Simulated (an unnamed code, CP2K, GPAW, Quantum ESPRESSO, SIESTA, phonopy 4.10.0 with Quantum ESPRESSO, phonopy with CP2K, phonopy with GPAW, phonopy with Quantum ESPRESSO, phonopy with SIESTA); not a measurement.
**AgHgCl3 (Pm-3m): frozen phonons in the unit cell**

Is this structure of AgHgCl3 (Pm-3m) stable at the zone centre, and do the programs agree?

Program: Quantum ESPRESSO 7.5. Level of theory: DFT LDA, scalar-relativistic, plane waves, JTH PAW pseudopotentials (first level). Results are calculated unless marked as measured.

The structure was built from a prototype and need not be the compound's stable phase.

## 1. The starting structure

The structure is cubic, space group Pm-3m (No. 221). Conventional cell: a = 5.547 Å, b = 5.547 Å, c = 5.547 Å, α = 90.00°, β = 90.00°, γ = 90.00°. Nearest to Ag lie 12 Cl at 3.92 Å. Hg has 6 Cl at 2.77 Å nearest. Nearest to Cl lie 2 Hg at 2.77 Å. Farther neighbours and most contacts between anions are not listed.

## 2. A first look

A cheap run with smearing and empty bands tells whether the crystal has a gap, which sets the smearing width and the k meshes later on.

This step: DFT LDA, scalar-relativistic, plane waves, PAW; PAW set soft_1 (unnamed code).

input.yaml reads:

```yaml
crystal:
  lattice:
    - [5.5468, 0.0, 0.0]
    - [0.0, 5.5468, 0.0]
    - [0.0, 0.0, 5.5468]
  atoms:
    - { symbol: Ag, position: [0.0, 0.0, 0.0] }
    - { symbol: Hg, position: [0.5, 0.5, 0.5] }
    - { symbol: Cl, position: [0.5, 0.5, 0.0] }
    - { symbol: Cl, position: [0.5, 0.0, 0.5] }
    - { symbol: Cl, position: [0.0, 0.5, 0.5] }
kpoints:
  mp_grid: { grid: [4, 4, 4] }
hamiltonian:
  xc: lda
  pseudopotentials: { kind: paw, paw: { folder: soft_1 }, xc_functional: pbe }
scf:
  occupations: { method: gaussian, width: 0.1 }
output:
  forces: true
  stress: true
  eigenvalues: true
```

On the command line:

```console
> dft run input.yaml --threads 4 --pin off --max-ram 9216MiB --backend cpu --events-out ev --progress --plain --runs-dir out
```

Numbers of over 12 decimals in the logs are rounded to 6 here.

Log:

```text
Engine: dft, aarch64-unknown-linux-gnu
Pseudopotentials: kind: paw
Pseudopotential: Ag, paw, valence charge 19, recommended cutoff 420 eV (normal), soft_1/Ag.paw
Pseudopotential: Hg, paw, valence charge 20, recommended cutoff 420 eV (normal), soft_1/Hg.paw
Pseudopotential: Cl, paw, valence charge 7, recommended cutoff 420 eV (normal), soft_1/Cl.paw
Functional definition: SPW92
  exchange = slater_x
  correlation = pw_c
Crystal: 5 atoms, lattice volume = 170.658 Å³
Basis set: ecut = 420 eV, 3287 PW (Γ)
Bands: 36, of which v1, the nominal top of the filled ones, is band 30 counted from 1 (29 counted from 0)
Symmetry: 48 space group operations
Space group: Pm-3m (ITA 221), of the structure as read, at distance tolerance 5.5e-5 Å
k-points: 10 of 64
Non-local potential: Ag, projectors of the file, l = 0: 3, l = 1: 2, l = 2: 2, l = 3: 1
Non-local potential: Hg, projectors of the file, l = 0: 3, l = 1: 2, l = 2: 2, l = 3: 1
[...]
--- Forces (eV/Å), atoms counted from 1 ---
  atom   1  Ag    -0.00000000     0.00000000    -0.00000000
  atom   2  Hg    -0.00000000     0.00000000    -0.00000000
  atom   3  Cl    -0.00000000    -0.00000000    -0.00000000
  atom   4  Cl    -0.00000000     0.00000000     0.00000000
  atom   5  Cl     0.00000000     0.00000000    -0.00000000
  max |Σ_I F_I| component: 3.39e-29 eV/Å
--- Stress (GPa, compression-positive) ---
       -6.316950       0.000000       0.000000
       -0.000000      -6.316950       0.000000
        0.000000       0.000000      -6.316950
  P = ⅓ Tr σ = -6.3169 GPa (-63.169 kbar)
--- Band table (eV; the first three rows and the last of 10) ---
  k-point 0: bands = [... 26 lower, 0.9507, 0.9657, 0.9657, 0.9657, 1.1254, 2.7201, 8.9547, 8.9547, ... 1 higher]
  k-point 1: bands = [... 26 lower, 0.9258, 0.9396, 0.9950, 0.9950, 2.6552, 3.1586, 7.5717, 8.6159, ... 1 higher]
  k-point 2: bands = [... 26 lower, 0.8882, 0.9291, 1.0315, 1.0315, 3.6526, 4.0375, 6.6862, 8.3567, ... 1 higher]
  k-point 9: bands = [... 26 lower, 1.3790, 1.3790, 1.8567, 1.8567, 3.1062, 6.3597, 7.5381, 7.5381, ... 1 higher]
[key lines of the parts left out:]
SCF converged after 9 iterations
Free energy (F): -24113.576721 eV
Fermi energy:    1.948949 eV
```

Wall time 1.1 s (4 threads of Arm Neoverse V2, shared host); peak memory 0.44 GiB.

Numbers from this step:

- pressure: -6.317 GPa
- volume per atom: 34.13 Å³
- gap on the k-mesh: 0 eV

No gap opens on this mesh, so smearing is kept; the start stands at -6.3 GPa.

## 3. The level's own cell, Quantum ESPRESSO LDA

A level has its own equilibrium cell, which is sought here; levels that aren't relaxed below take the first one's cell. Plane waves with JTH PAW potentials: the basis doesn't move with the atoms and converges with the cutoff.

This step: DFT LDA, scalar-relativistic, plane waves, JTH PAW pseudopotentials (Quantum ESPRESSO 7.5).

relax.py reads:

```python
import os
import numpy as np
from ase.io import read, write
from ase.calculators.espresso import Espresso, EspressoProfile
from ase.constraints import FixSymmetry
from ase.optimize import BFGS
from ase.filters import FrechetCellFilter

def calculator(label):
    return Espresso(profile=EspressoProfile(command='mpirun -n 4 pw.x -nk 4', pseudo_dir=os.path.abspath('pseudo')), directory=label,
                    pseudopotentials={'Ag': 'Ag.upf', 'Hg': 'Hg.upf', 'Cl': 'Cl.upf'}, kpts=(6, 6, 6),
                    input_data=dict(ecutwfc=54.0, ecutrho=270.0, occupations='smearing', smearing='fd', degauss=0.00735, conv_thr=1e-10,
                                    mixing_beta=0.7, electron_maxstep=200, tprnfor=True, tstress=True))

atoms = read('POSCAR')
atoms.set_constraint(FixSymmetry(atoms, symprec=1e-3))
atoms.calc = calculator('relax')
opt = BFGS(FrechetCellFilter(atoms), trajectory='relax.traj')
if not opt.run(fmax=0.002, steps=80):
    raise RuntimeError('relaxation not converged')
print('cell', atoms.cell.cellpar().round(4), 'volume per atom', round(atoms.get_volume() / len(atoms), 4))
```

POSCAR reads:

```
Ag Hg Cl
 1.0000000000000000
     5.5468000000000002    0.0000000000000000    0.0000000000000000
     0.0000000000000000    5.5468000000000002    0.0000000000000000
     0.0000000000000000    0.0000000000000000    5.5468000000000002
 Ag  Hg  Cl 
   1   1   3
Direct
  0.0000000000000000  0.0000000000000000  0.0000000000000000
  0.5000000000000000  0.5000000000000000  0.5000000000000000
  0.5000000000000000  0.5000000000000000  0.0000000000000000
  0.5000000000000000  0.0000000000000000  0.5000000000000000
  0.0000000000000000  0.5000000000000000  0.5000000000000000
```

On the command line:

```console
> python relax.py
```

Log:

```text
[clock times left out]
Step          Energy          fmax
BFGS:    0   -18490.013253        1.332816
BFGS:    1   -18490.088436        1.301658
BFGS:    2   -18490.747582        0.862313
BFGS:    3   -18491.074972        0.191048
BFGS:    4   -18491.087444        0.045811
BFGS:    5   -18491.088208        0.001683
cell [ 5.0543  5.0543  5.0543 90.     90.     90.    ] volume per atom 25.8227
```

Relaxation path:

| step | energy less that of the first step (eV) | volume (Å³) |
| --- | --- | --- |
| 1 | 0.0000 | 170.66 |
| 2 | -0.0752 | 168.72 |
| 3 | -0.7343 | 149.64 |
| 4 | -1.0617 | 132.72 |
| 5 | -1.0742 | 128.26 |
| 6 | -1.0750 | 129.11 |

```csv
"conventional cell, symmetrised",before,after,change
a (Å),5.547,5.054,-8.9 %
b (Å),5.547,5.054,-8.9 %
c (Å),5.547,5.054,-8.9 %
volume (Å³/atom),34.13,25.82,-24.3 %
```

The relaxed structure:

```
Ag Hg Cl
1.0
     5.05426    0.00000    0.00000
     0.00000    5.05426    0.00000
     0.00000    0.00000    5.05426
Ag Hg Cl
1 1 3
Direct
  0.00000 0.00000 0.00000
  0.50000 0.50000 0.50000
  0.50000 0.50000 0.00000
  0.50000 0.00000 0.50000
  0.00000 0.50000 0.50000
```

Numbers from this step:

```
volume per atom : 25.82 Å³
```

The cutoff is raised for this step, since the stress converges more slowly than the forces and a low one would shrink the cell.

## 4. Displaced cells, Quantum ESPRESSO LDA (own cell)

At the zone centre all cells move alike, so single atoms of the unit cell are moved, by 0.02 Å along the few directions that symmetry leaves unlike.

forces.py reads:

```python
import os
import numpy as np
from ase.io import read, write
from ase.calculators.espresso import Espresso, EspressoProfile
from glob import glob

def calculator(label):
    return Espresso(profile=EspressoProfile(command='mpirun -n 4 pw.x -nk 4', pseudo_dir=os.path.abspath('pseudo')), directory=label,
                    pseudopotentials={'Ag': 'Ag.upf', 'Hg': 'Hg.upf', 'Cl': 'Cl.upf'}, kpts=(6, 6, 6),
                    input_data=dict(ecutwfc=40.0, ecutrho=200.0, occupations='smearing', smearing='fd', degauss=0.00735, conv_thr=1e-10,
                                    mixing_beta=0.7, electron_maxstep=200, tprnfor=True, tstress=False))

forces = []
for name in sorted(glob('POSCAR-*')):
    atoms = read(name, format='vasp')
    atoms.calc = calculator(name.replace('POSCAR', 'disp'))
    forces.append(atoms.get_forces())
    print(name, 'energy', round(atoms.get_potential_energy(), 6), 'eV  largest force', round(float(abs(forces[-1]).max()), 5), 'eV/A', flush=True)
np.save('forces.npy', np.array(forces))
```

POSCAR reads:

```
Ag Hg Cl
 1.0000000000000000
     5.0542557000000006    0.0000000000000000    0.0000000000000000
     0.0000000000000000    5.0542557000000006    0.0000000000000000
     0.0000000000000000    0.0000000000000000    5.0542557000000006
 Ag  Hg  Cl 
   1   1   3
Direct
  0.0000000000000000  0.0000000000000000  0.0000000000000000
  0.5000000000000000  0.5000000000000000  0.5000000000000000
  0.5000000000000000  0.5000000000000000  0.0000000000000000
  0.5000000000000000  0.0000000000000000  0.5000000000000000
  0.0000000000000000  0.5000000000000000  0.5000000000000000
```

displace.py reads:

```python
import phonopy
from phonopy.interface.calculator import read_crystal_structure, write_supercells_with_displacements

cell, info = read_crystal_structure('POSCAR', interface_mode='vasp')
ph = phonopy.Phonopy(cell, supercell_matrix=[1, 1, 1], primitive_matrix='P')
ph.generate_displacements(distance=0.02)
write_supercells_with_displacements('vasp', ph.supercell, ph.supercells_with_displacements)
ph.save('phonopy_disp.yaml')
print(len(ph.supercells_with_displacements), 'displaced supercells of', len(ph.supercell), 'atoms')
```

On the command line:

```console
> python displace.py
> python forces.py
```

Log:

```text
POSCAR-001 energy -18491.067944 eV  largest force 0.03111 eV/A
POSCAR-002 energy -18491.066312 eV  largest force 0.16082 eV/A
POSCAR-003 energy -18491.06665 eV  largest force 0.15116 eV/A
```

The largest force components lie between 0.031 and 0.16 eV/Å. The forces are taken at 40 Ry, well under the cutoff of the relaxation, so they carry a larger basis error.

## 5. Force constants by phonopy, Quantum ESPRESSO LDA (own cell)

Forces over shifts give the constants, symmetry fills in the rest, and the drift of the forces is removed so that the acoustic modes vanish at Γ.

phonons.py reads:

```python
import numpy as np
import phonopy

ph = phonopy.load('phonopy_disp.yaml', produce_fc=False, is_nac=False)
f = np.load('forces.npy')
ph.forces = f - f.mean(axis=1, keepdims=True)
ph.produce_force_constants()
ph.symmetrize_force_constants()
ph.run_qpoints([[0, 0, 0]])
print('THz', np.round(ph.qpoints.frequencies[0], 3))
ph.set_irreps([0, 0, 0], degeneracy_tolerance=0.05)
ph.show_irreps()
```

On the command line:

```console
> python phonons.py
```

Log:

```text
THz [-3.078 -3.078 -3.078 -2.935 -2.935 -2.935 -0.     0.     0.     1.201
  1.201  1.201  9.112  9.112  9.112]

-------------------------------
  Irreducible representations
-------------------------------
q-point: [0. 0. 0.]
Point group: m-3m
Point group at q-point: m-3m

Original rotation matrices:

     1         2         3         4         5         6
 --------  --------  --------  --------  --------  --------
  1  0  0  -1  0  0   0 -1  0   0  1  0  -1  0  0   1  0  0
  0  1  0   0 -1  0   1  0  0  -1  0  0   0 -1  0   0  1  0
  0  0  1   0  0 -1   0  0  1   0  0 -1   0  0  1   0  0 -1

     7         8         9        10        11        12
 --------  --------  --------  --------  --------  --------
  0  1  0   0 -1  0   1  0  0  -1  0  0   0 -1  0   0  1  0
 -1  0  0   1  0  0   0 -1  0   0  1  0  -1  0  0   1  0  0
  0  0  1   0  0 -1   0  0 -1   0  0  1   0  0 -1   0  0  1

    13        14        15        16        17        18
 --------  --------  --------  --------  --------  --------
 -1  0  0   1  0  0   0  1  0   0 -1  0   0  0  1   0  0 -1
  0  1  0   0 -1  0   1  0  0  -1  0  0   1  0  0  -1  0  0
  0  0 -1   0  0  1   0  0 -1   0  0  1   0  1  0   0 -1  0

    19        20        21        22        23        24
 --------  --------  --------  --------  --------  --------
  0  0  1   0  0 -1   0  0  1   0  0 -1   0  0  1   0  0 -1
  0 -1  0   0  1  0  -1  0  0   1  0  0   0  1  0   0 -1  0
  1  0  0  -1  0  0   0 -1  0   0  1  0  -1  0  0   1  0  0

    25        26        27        28        29        30
 --------  --------  --------  --------  --------  --------
  0  0 -1   0  0  1   0  0 -1   0  0  1   0  0 -1   0  0  1
  1  0  0  -1  0  0   0 -1  0   0  1  0  -1  0  0   1  0  0
  0 -1  0   0  1  0  -1  0  0   1  0  0   0  1  0   0 -1  0

    31        32        33        34        35        36
 --------  --------  --------  --------  --------  --------
  0  0 -1   0  0  1   0  1  0   0 -1  0   1  0  0  -1  0  0
[...]
37        38        39        40        41        42
 --------  --------  --------  --------  --------  --------
[...]
43        44        45        46        47        48
 --------  --------  --------  --------  --------  --------
[...]
Transformation matrix:

 1.000  0.000  0.000
 0.000  1.000  0.000
 0.000  0.000  1.000

Rotation matrices after transformation matrix:

     E         i        C4        S4       C4^2       sgh
 --------  --------  --------  --------  --------  --------
[...]
C4        S4       C4^2       sgh       C2        sgd
 --------  --------  --------  --------  --------  --------
[...]
C4^2       sgh       C2        sgd       C3        S6
 --------  --------  --------  --------  --------  --------
[...]
C2        sgd       C3        S6        C4        S4
 --------  --------  --------  --------  --------  --------
[...]
C3        S6        C2        sgd       C3        S6
 --------  --------  --------  --------  --------  --------
[...]
C4        S4        C3        S6        C4        S4
 --------  --------  --------  --------  --------  --------
[...]
0  1  0   0 -1  0   0  0  1   0  0 -1   0  0  1   0  0 -1
  1  0  0  -1  0  0   1  0  0  -1  0  0   0 -1  0   0  1  0

    C3        S6        C2        sgd       C3        S6
 --------  --------  --------  --------  --------  --------
  0 -1  0   0  1  0  -1  0  0   1  0  0   0 -1  0   0  1  0
  0  0  1   0  0 -1   0  0  1   0  0 -1   0  0 -1   0  0  1
 -1  0  0   1  0  0   0  1  0   0 -1  0   1  0  0  -1  0  0

    C2        sgd       C3        S6        C4        S4
 --------  --------  --------  --------  --------  --------
 -1  0  0   1  0  0   0  1  0   0 -1  0   1  0  0  -1  0  0
  0  0 -1   0  0  1   0  0 -1   0  0  1   0  0 -1   0  0  1
  0 -1  0   0  1  0  -1  0  0   1  0  0   0  1  0   0 -1  0

Character table:

  1 (  -3.078): T1u
    ( 3,   0.0) ( 3, 180.0) ( 1,   0.0) ( 1, 180.0) ( 1, 180.0) ( 1,   0.0)
    ( 1,   0.0) ( 1, 180.0) ( 1, 180.0) ( 1,   0.0) ( 1, 180.0) ( 1,   0.0)
    ( 1, 180.0) ( 1,   0.0) ( 1, 180.0) ( 1,   0.0) ( 0,   0.0) ( 0,   0.0)
    ( 1, 180.0) ( 1,   0.0) ( 0,   0.0) ( 0,   0.0) ( 1,   0.0) ( 1, 180.0)
    ( 0,   0.0) ( 0,   0.0) ( 1, 180.0) ( 1,   0.0) ( 0,   0.0) ( 0,   0.0)
    ( 1,   0.0) ( 1, 180.0) ( 0,   0.0) ( 0,   0.0) ( 1,   0.0) ( 1, 180.0)
    ( 0,   0.0) ( 0,   0.0) ( 1, 180.0) ( 1,   0.0) ( 0,   0.0) ( 0,   0.0)
    ( 1, 180.0) ( 1,   0.0) ( 0,   0.0) ( 0,   0.0) ( 1,   0.0) ( 1, 180.0)

  4 (  -2.935): T2u
    ( 3,   0.0) ( 3, 180.0) ( 1, 180.0) ( 1,   0.0) ( 1, 180.0) ( 1,   0.0)
    ( 1, 180.0) ( 1,   0.0) ( 1, 180.0) ( 1,   0.0) ( 1,   0.0) ( 1, 180.0)
    ( 1, 180.0) ( 1,   0.0) ( 1,   0.0) ( 1, 180.0) ( 0,   0.0) ( 0,   0.0)
    ( 1,   0.0) ( 1, 180.0) ( 0,   0.0) ( 0,   0.0) ( 1, 180.0) ( 1,   0.0)
    ( 0,   0.0) ( 0,   0.0) ( 1,   0.0) ( 1, 180.0) ( 0,   0.0) ( 0,   0.0)
    ( 1, 180.0) ( 1,   0.0) ( 0,   0.0) ( 0,   0.0) ( 1, 180.0) ( 1,   0.0)
    ( 0,   0.0) ( 0,   0.0) ( 1,   0.0) ( 1, 180.0) ( 0,   0.0) ( 0,   0.0)
    ( 1,   0.0) ( 1, 180.0) ( 0,   0.0) ( 0,   0.0) ( 1, 180.0) ( 1,   0.0)

  7 (  -0.000): T1u
[...]
10 (   1.201): T1u
[...]
13 (   9.112): T1u
    ( 3,   0.0) ( 3, 180.0) ( 1,   0.0) ( 1, 180.0) ( 1, 180.0) ( 1,   0.0)
    ( 1,   0.0) ( 1, 180.0) ( 1, 180.0) ( 1,   0.0) ( 1, 180.0) ( 1,   0.0)
    ( 1, 180.0) ( 1,   0.0) ( 1, 180.0) ( 1,   0.0) ( 0,   0.0) ( 0,   0.0)
    ( 1, 180.0) ( 1,   0.0) ( 0,   0.0) ( 0,   0.0) ( 1,   0.0) ( 1, 180.0)
    ( 0,   0.0) ( 0,   0.0) ( 1, 180.0) ( 1,   0.0) ( 0,   0.0) ( 0,   0.0)
    ( 1,   0.0) ( 1, 180.0) ( 0,   0.0) ( 0,   0.0) ( 1,   0.0) ( 1, 180.0)
    ( 0,   0.0) ( 0,   0.0) ( 1, 180.0) ( 1,   0.0) ( 0,   0.0) ( 0,   0.0)
    ( 1, 180.0) ( 1,   0.0) ( 0,   0.0) ( 0,   0.0) ( 1,   0.0) ( 1, 180.0)
```

Numbers from this step:

```yaml
highest_optical_zone_centre_mode_no_lo_to_term: 303.9 cm⁻¹
lowest_optical_zone_centre_mode: -102.7 cm⁻¹
```

No LO-TO term; unit eigenvectors of the mass-weighted matrix. The modes at Γ (shares of kinetic energy by element, %) (negative means imaginary):

| mode | frequency (cm⁻¹) | symmetry | Ag % | Hg % | Cl % |
| --- | --- | --- | --- | --- | --- |
| 1 | -102.7 | T1u | 42 | 0 | 58 |
| 2 | -102.7 | T1u | 42 | 0 | 58 |
| 3 | -102.7 | T1u | 42 | 0 | 58 |
| 4 | -97.9 | T2u | 0 | 0 | 100 |
| 5 | -97.9 | T2u | 0 | 0 | 100 |
| 6 | -97.9 | T2u | 0 | 0 | 100 |
| 7 | 0.0 | T1u | 26 | 48 | 26 |
| 8 | 0.0 | T1u | 26 | 48 | 26 |
| 9 | 0.0 | T1u | 26 | 48 | 26 |
| 10 | 40.0 | T1u | 32 | 43 | 26 |
| 11 | 40.0 | T1u | 32 | 43 | 26 |
| 12 | 40.0 | T1u | 32 | 43 | 26 |
| 13 | 303.9 | T1u | 0 | 9 | 91 |
| 14 | 303.9 | T1u | 0 | 9 | 91 |
| 15 | 303.9 | T1u | 0 | 9 | 91 |

Displacements in mode 2 (-102.7 cm⁻¹), the largest set to 1:
```
Ag1  0.03 -0.31  0.70
Hg2  0.00 -0.01  0.01
Cl3 -0.05  0.44 -0.20
Cl4 -0.05  0.09 -1.00
Cl5 -0.01  0.44 -1.00
```

Displacements in mode 13 (303.9 cm⁻¹), the largest set to 1:
```
Ag1  0.00  0.00 -0.01
Hg2  0.00  0.01 -0.13
Cl3  0.00  0.01  1.00
Cl4  0.00 -0.09 -0.11
Cl5  0.00  0.01 -0.11
```

The lowest optical mode at Γ is imaginary, 103i cm⁻¹.

## 6. Forces on displaced atoms, GPAW LDA

Plane waves don't move with the atoms and converge with the cutoff; the PAW setups add fixed atomic parts.

This step: DFT LDA, scalar-relativistic, plane waves, GPAW PAW setups (GPAW 26.7.0).

forces.py reads:

```python
import os
import numpy as np
from ase.io import read, write
from gpaw import GPAW, PW, FermiDirac
from glob import glob
from ase.parallel import parprint, world

def calculator(label):
    return GPAW(mode=PW(500), xc='LDA', kpts={'size': (8, 8, 8), 'gamma': True}, occupations=FermiDirac(0.1),
                convergence={'forces': 1e-4, 'density': 1e-7}, maxiter=200, txt=label + '.txt')

forces = []
for name in sorted(glob('POSCAR-*')):
    atoms = read(name, format='vasp')
    atoms.calc = calculator(name.replace('POSCAR', 'disp'))
    forces.append(atoms.get_forces())
    parprint(name, 'energy', round(atoms.get_potential_energy(), 6), 'eV  largest force', round(float(abs(forces[-1]).max()), 5), 'eV/A', flush=True)
if world.rank == 0:
    np.save('forces.npy', np.array(forces))
```

POSCAR is that of step 4.

displace.py is that of step 4.

On the command line:

```console
> python displace.py
> mpirun -n 4 gpaw python forces.py
```

Log:

```text
POSCAR-001 energy -12.727551 eV  largest force 0.03119 eV/A
POSCAR-002 energy -12.725936 eV  largest force 0.16111 eV/A
POSCAR-003 energy -12.726261 eV  largest force 0.15127 eV/A
```

Worked out from the results:

* net force left over, by displaced cell: 0, 8.00e-5, 5.00e-5 eV/Å

The largest force components lie between 0.031 and 0.16 eV/Å.

(Part 1 of 3 ends here.)

[Host names and launcher messages were left out of these logs when they were recorded.]

[Logs are printed without paths, hosts, clocks, repeated set-up lines and the standing remarks that a program may print on its own settings, such as how far it seeks lower states.]

[Hosts, paths, dates, database ids (printed as entryN), source tags and the programs' standing remarks are cut or masked in the printed files.]
